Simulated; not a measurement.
## YSb (model cell, started as zinc blende): phonon inputs changed

Which inputs matter for the phonons of YSb (model cell, started as zinc blende), and which break the run?

Method: DFT LDA, scalar-relativistic, plane waves, PAW.

Report form: the programs' logs are mostly left out.

The structure was built from a prototype and need not be the compound's stable phase.

### Step 1. The starting structure

Symmetry: F-43m, No. 216, cubic system. Conventional cell: a = 6.792 Å, b = 6.792 Å, c = 6.792 Å, α = 90.00°, β = 90.00°, γ = 90.00°. Nearest to Y lie 4 Sb at 2.94 Å. Nearest to Sb lie 4 Y at 2.94 Å. Farther neighbours are not listed.

### Step 2. Zone-centre response

The cell comes from relaxations at this level that are not shown. The zone centre comes first: it holds the modes that light can see, as far as symmetry allows. The response to a homogeneous field gives the Born charges and the dielectric tensor, and its change with displacement the Raman tensors.

Contents of input.yaml:

```yaml
crystal:
  lattice:
    - [0.0, 3.3958013813, 3.3958013813]
    - [3.3958013813, 0.0, 3.3958013813]
    - [3.3958013813, 3.3958013813, 0.0]
  atoms:
    - { symbol: "Y", position: [0.0, 0.0, 0.0] }
    - { symbol: Sb, position: [0.25, 0.25, 0.25] }
kpoints:
  mp_grid: { grid: [8, 8, 8] }
hamiltonian:
  xc: lda
scf:
  occupations: { method: fixed }
output:
  eigenvalues: true
phonons:
  method: dfpt
  dielectric: true
  rigid_motions: translations
  raman: true
```

The run is started by

```bash
$ dft run input.yaml --threads 4 --pin off --max-ram 7168MiB --backend cpu --events-out ev --progress --plain --runs-dir out
```

The job ended after 87 s (4 threads of Arm Neoverse V2, shared host; peak memory 0.98 GiB; 5.6 min of CPU time).

Numbers from this step:

| Item | Value |
| --- | --- |
| gap on the k-mesh | 1.310 eV |
| volume per atom | 39.16 Å³ |
| sum-rule residual before enforcement | 1.02e-4 eV/Å² |
| miss of the charge sum rule | 6.17e-4 e |
| estimated error of the dielectric tensor | 0.02179 |
| estimated error of the Born charges | 0.01583 e |
| point group | -43m |
| highest optical mode at the zone centre (no LO-TO term) | 174.4 cm⁻¹ |
| lowest optical zone-centre mode | 174.4 cm⁻¹ |
| mean high-frequency dielectric constant | 8.130 |
| largest Born charge (third of the trace) | 2.717 e |
| mean static dielectric constant | 11.10 |
| top of the zone-centre spectrum with the field | 203.7 cm⁻¹ |

Without the LO-TO term. Patterns of degenerate modes are one choice out of their space. The modes at Γ (shares of kinetic energy by element, %):

| mode | frequency (cm⁻¹) | symmetry | Y % | Sb % |
| --- | --- | --- | --- | --- |
| 1 | 0.0 | acoustic | 42 | 58 |
| 2 | 0.0 | acoustic | 42 | 58 |
| 3 | 0.0 | acoustic | 42 | 58 |
| 4 | 174.4 | T2 | 58 | 42 |
| 5 | 174.4 | T2 | 58 | 42 |
| 6 | 174.4 | T2 | 58 | 42 |

Displacements in mode 6 (174.4 cm⁻¹), the largest set to 1:
```
Y1   0.00 -0.80  1.00
Sb2  0.00  0.59 -0.73
```

Before it was imposed, the acoustic sum rule was missed by 1.0e-4 eV/Å² and the charge sum rule by 6.2e-4 e. Small misses are needed for a sound result but don't prove that mesh and cutoff are converged. The lowest optical mode is real, 174 cm⁻¹.

### Step 3. Phonons on a q mesh

Stability and thermal properties need the whole zone. Linear response on a 4×4×4 q mesh gives force constants as far as a supercell of that size would, and the tensors from the zone-centre run are typed in so that the long-range dipole term is interpolated apart.

input.yaml, the sections that differ from step 2:

```yaml
phonons:
  method: dfpt
  qmesh: [4, 4, 4]
  temperatures: { t_max: 1000, t_step: 50 }
  qpath:
    path:
      - [[0.0, 0.0, 0.0], [-0.5, -0.5, 0.0], [-0.375, -0.375, 0.25]]
      - [[-0.375, 0.0, 0.375], [0.0, 0.0, 0.0], [0.0, 0.0, 0.5], [-0.5, -0.25, 0.25], [-0.5, -0.5, 0.0]]
    npoints: 10
  non_analytic_term:
    high_frequency_dielectric_tensor: [[8.1296, 0.0, 0.0], [0.0, 8.1296, 0.0], [0.0, 0.0, 8.1296]]
    born_effective_charges:
      - { species: "Y", tensor: [[2.7172, 0.0, 0.0], [0.0, 2.7172, 0.0], [0.0, 0.0, 2.7172]] }
      - { species: Sb, tensor: [[-2.7172, 0.0, 0.0], [0.0, -2.7172, 0.0], [0.0, 0.0, -2.7172]] }
    source: "zone-centre run at this cell"
# crystal, kpoints, hamiltonian, scf, output: as in step 2
```

Elapsed: 2.4 min, on 4 threads; peak memory 1.6 GiB; 9.5 min of CPU time.

Numbers from this step:

- sum-rule residual before enforcement: 3.33e-5 eV/Å²
- lowest frequency on the path: -5.862 cm⁻¹
- highest frequency on the path or at a solved wavevector: 203.7 cm⁻¹
- lowest mode on the q mesh (acoustic modes at Γ apart): 13.22 cm⁻¹

Frequencies (cm⁻¹) solved at each irreducible wavevector; negative means imaginary. Frequencies by wavevector, by row:

| q in reciprocal lattice units | star | mode 1 | mode 2 | mode 3 | mode 4 | mode 5 | mode 6 |
| --- | --- | --- | --- | --- | --- | --- | --- |
| 0 0 0 | 1 | 0 | 0 | 0 | 174.4 | 174.4 | 174.4 |
| 0 0 0.25 | 8 | 13.2 | 13.2 | 67.9 | 174.4 | 174.4 | 192.8 |
| 0 0 -0.5 | 4 | 19.3 | 19.3 | 106.7 | 174.2 | 174.7 | 174.7 |
| 0 0.25 0.25 | 6 | 22.3 | 22.3 | 75 | 172.5 | 172.5 | 190.7 |
| 0 0.25 -0.5 | 24 | 27.9 | 43.1 | 110.6 | 167.2 | 172.3 | 172.8 |
| 0 0.25 -0.25 | 12 | 21.7 | 43.5 | 97.4 | 172 | 174.1 | 175.2 |
| 0 -0.5 -0.5 | 3 | 33.1 | 33.1 | 127.1 | 161.7 | 170.2 | 170.2 |
| 0.25 -0.5 -0.25 | 6 | 42.8 | 46.3 | 125.5 | 152.8 | 171.2 | 171.6 |

Symmetry leaves 8 wavevectors to solve. The lowest mode among them, the acoustic zeros apart, lies at q = (0, 0, 0.25) and is real, 13.2 cm⁻¹. Between them the interpolated path dips to 6i cm⁻¹.

### Step 4. Test: Anderson mixing at beta 1.5

The change under test: Anderson mixing at beta 1.5. Strong mixing can keep the SCF from settling. Against the base run the input also has no typed dielectric and Born tensors, no q mesh and a cap on SCF iterations.

input.yaml, the sections that differ from step 3:

```yaml
scf:
  occupations: { method: fixed }
  max_iter: 70
  mixing: { algorithm: anderson, beta: 1.5, ndim: 1, preconditioner: none }
phonons:
  method: dfpt
# crystal, kpoints, hamiltonian, output: as in step 3
```

Wall time 0.01 s (4 threads); peak memory 0.13 GiB.

The program refused the input before any cycle.

The program's message: “Error: invalid value for `scf.mixing.beta`: must be finite and in (0, 1]; got 1.5”

The fault put into the input: mixing far too strong.

### Step 5. Test: first element's mass doubled

The change under test: first element's mass doubled. Force constants stay, and frequencies scale with the masses. Against the base run the input also has a 2×2×2 q mesh and no typed dielectric and Born tensors.

input.yaml, the sections that differ from step 4:

```yaml
scf:
  occupations: { method: fixed }
phonons:
  method: dfpt
  qmesh: [2, 2, 2]
  temperatures: { t_max: 1000, t_step: 50 }
  qpath:
    path:
      - [[0.0, 0.0, 0.0], [-0.5, -0.5, 0.0], [-0.375, -0.375, 0.25]]
      - [[-0.375, 0.0, 0.375], [0.0, 0.0, 0.0], [0.0, 0.0, 0.5], [-0.5, -0.25, 0.25], [-0.5, -0.5, 0.0]]
    npoints: 10
  masses: [{ species: "Y", mass: 177.812 }]
# crystal, kpoints, hamiltonian, output: as in step 4
```

Elapsed: 44 s, on 4 threads; peak memory 0.82 GiB; 2.8 min of CPU time.

Numbers from this step:

| Property | Result |
| --- | --- |
| sum-rule residual before enforcement | 6.90e-5 eV/Å² |
| miss of the charge sum rule | 3.56e-4 e |
| estimated error of the dielectric tensor | 0.02181 |
| estimated error of the Born charges | 0.01564 e |
| lowest frequency on the path | 0 cm⁻¹ |
| highest frequency on the path or at a solved wavevector | 171.8 cm⁻¹ |
| mean frequency | 95.4 cm⁻¹ |
| Debye temperature (second moment) | 203 K |
| logarithmic mean frequency | 73.9 cm⁻¹ |
| highest optical mode at the zone centre (no LO-TO term) | 147.0 cm⁻¹ |
| lowest optical zone-centre mode | 147.0 cm⁻¹ |
| mean high-frequency dielectric constant | 8.126 |
| largest Born charge (third of the trace) | 2.716 e |
| top of the zone-centre spectrum with the field | 171.8 cm⁻¹ |
| lowest mode on the q mesh (acoustic modes at Γ apart) | 16.42 cm⁻¹ |
| zero-point energy per atom | 17.73 meV |

Frequencies (cm⁻¹) solved at each irreducible wavevector; negative means imaginary. Frequencies by wavevector, by row:

| q in reciprocal lattice units | star | mode 1 | mode 2 | mode 3 | mode 4 | mode 5 | mode 6 |
| --- | --- | --- | --- | --- | --- | --- | --- |
| 0 0 0 | 1 | 0 | 0 | 0 | 147 | 147 | 147 |
| 0 0 -0.5 | 4 | 16.4 | 16.4 | 91.8 | 143.2 | 145.4 | 145.4 |
| 0 -0.5 -0.5 | 3 | 28.2 | 28.2 | 114.3 | 127.1 | 141.3 | 141.3 |

With first element's mass doubled the modes at Γ move by up to 27.3 cm⁻¹.

### Step 6. Test: Gaussian smearing 0.3 eV

The change under test: Gaussian smearing 0.3 eV. Smearing changes how the states near the Fermi level or the gap screen a displacement. Against the base run the input also has a 2×2×2 q mesh and no typed dielectric and Born tensors.

input.yaml, as its differences from that of step 5:

```diff
@@ -13,3 +13,3 @@
 scf:
-  occupations: { method: fixed }
+  occupations: { method: gaussian, width: 0.3 }
 output:
@@ -25,2 +25 @@
     npoints: 10
-  masses: [{ species: "Y", mass: 177.812 }]
```

Elapsed: 47 s, on 4 threads; peak memory 0.83 GiB.

This step gave:

```yaml
sum_rule_residual_before_enforcement: 2.58e-5 eV/Å²
miss_of_the_charge_sum_rule: 3.58e-4 e
highest_frequency_on_the_path_or_at_a_solved_wavevector: 203.7 cm⁻¹
mean_frequency: 114 cm⁻¹
debye_temperature_second_moment: 243 K
logarithmic_mean_frequency: 87.8 cm⁻¹
highest_optical_mode_at_the_zone_centre_no_lo_to_term: 174.4 cm⁻¹
lowest_optical_zone_centre_mode: 174.4 cm⁻¹
top_of_the_zone_centre_spectrum_with_the_field: 203.7 cm⁻¹
lowest_mode_on_the_q_mesh_acoustic_modes_at_gamma_apart: 19.32 cm⁻¹
zero_point_energy_per_atom: 21.21 meV
heat_capacity_at_300_k: 24.15 J/(mol atoms K)
vibrational_entropy_at_300_k: 46.91 J/(mol atoms K)
edges_of_the_widest_gap_between_branches_on_path_and_mesh: 127.1, 149.5 cm⁻¹
```

Frequencies (cm⁻¹) solved at each irreducible wavevector; negative means imaginary. Frequencies by wavevector, by row:

| q in reciprocal lattice units | star | mode 1 | mode 2 | mode 3 | mode 4 | mode 5 | mode 6 |
| --- | --- | --- | --- | --- | --- | --- | --- |
| 0 0 0 | 1 | 0 | 0 | 0 | 174.4 | 174.4 | 174.4 |
| 0 0 -0.5 | 4 | 19.3 | 19.3 | 106.7 | 174.2 | 174.7 | 174.7 |
| 0 -0.5 -0.5 | 3 | 33.1 | 33.1 | 127.1 | 161.6 | 170.2 | 170.2 |

Without the LO-TO term. Patterns of degenerate modes are one choice out of their space. Modes at Γ, with each element's share of the kinetic energy:

(Unchanged from step 2.)

With Gaussian smearing 0.3 eV the modes at Γ move by less than 0.1 cm⁻¹.

For the highest frequency on the path or at a solved wavevector, step 5 gave 172 cm⁻¹; this run, with occupations Gaussian and smearing width 0.3 eV, gives 204 cm⁻¹ (+19 %).

### Step 7. What came out

| Property | Result |
| --- | --- |
| highest optical mode at the zone centre (no LO-TO term), base | 174 cm⁻¹ |
| lowest optical zone-centre mode, base | 174 cm⁻¹ |
| highest optical mode at the zone centre (no LO-TO term), first element's mass doubled | 147 cm⁻¹ |
| lowest optical zone-centre mode, first element's mass doubled | 147 cm⁻¹ |
| highest optical mode at the zone centre (no LO-TO term), Gaussian smearing 0.3 eV | 174 cm⁻¹ |
| lowest optical zone-centre mode, Gaussian smearing 0.3 eV | 174 cm⁻¹ |

In words: Of the tests that ran, the largest move (27.3 cm⁻¹) comes with first element's mass doubled. With Anderson mixing at beta 1.5 the run was refused at the start: mixing far too strong. With first element's mass doubled the modes at Γ move by up to 27.3 cm⁻¹. With Gaussian smearing 0.3 eV the modes at Γ move by less than 0.1 cm⁻¹. The program warns that the interpolation holds no quadrupole term, so branches close to Γ can be off in this crystal. Spin-orbit coupling is left out, which can matter for the heavy elements here. The starting cell was built on a prototype and not taken from a measurement, so the phase need not exist. These are harmonic frequencies at zero temperature: anharmonic shifts, linewidths and thermal expansion are left out.

[Logs are printed without paths, hosts, clocks, repeated set-up lines and the standing remarks that a program may print on its own settings, such as how far it seeks lower states.]

[Hosts, paths, dates, database ids (printed as entryN), source tags and the programs' standing remarks are cut or masked in the printed files.]
